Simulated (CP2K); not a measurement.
Two runs for the O K edge of acetic acid. Run A: CP2K XAS_TDP, all-electron GAPW, PBEh(45%), aug-cc-pVDZ, TDA, no relativity. Run B differs in one setting.

First lines with a strength over 0.0015. A:

| atom | energy (eV) | states | strength, one atom |
| --- | --- | --- | --- |
| O3 (bonded to C and H) | 530.88 | 1 | 0.0157 |
|  | 531.36 | 1 | 0.0197 |
|  | 533.06 | 1 | 0.0073 |
|  | 533.74 | 1 | 0.0032 |
|  | 534.06 | 1 | 0.0071 |
| O4 (bonded to C) | 527.46 | 1 | 0.0401 |
|  | 531.90 | 1 | 0.0034 |
|  | 532.50 | 2 | 0.0029 |
|  | 533.84 | 1 | 0.0035 |
|  | 534.22 | 1 | 0.0061 |

B:

| atom | energy (eV) | states | strength, one atom |
| --- | --- | --- | --- |
| O3 (bonded to C and H) | 536.21 | 1 | 0.0155 |
|  | 536.68 | 1 | 0.0195 |
|  | 538.39 | 1 | 0.0072 |
|  | 539.07 | 1 | 0.0032 |
|  | 539.39 | 1 | 0.0070 |
| O4 (bonded to C) | 532.45 | 1 | 0.0397 |
|  | 536.89 | 1 | 0.0034 |
|  | 537.49 | 2 | 0.0028 |
|  | 538.83 | 1 | 0.0035 |
|  | 539.21 | 1 | 0.0060 |

Which was it: GW2X switched on, scalar relativity switched on, the functional, the basis?

GW2X switched on. GW2X shifts an atom's lines together and keeps their spacings. Against PBEh(45%) in aug-cc-pVDZ, the leading lines move by +5.33 eV (O3, to 536.21) and +4.99 eV (O4, to 532.45).

Measured cost of the runs behind these results (CP2K, core-level spectrum, PBEh(45%), all-electron, C2H4O2, 8 atoms, basis aug-cc-pVDZ): 2 runs, 13 to 14 s each, on 2 threads of Arm Neoverse V2, shared host.

[Hosts, paths, dates, database ids (printed as entryN), source tags and the programs' standing remarks are cut or masked in the printed files.]
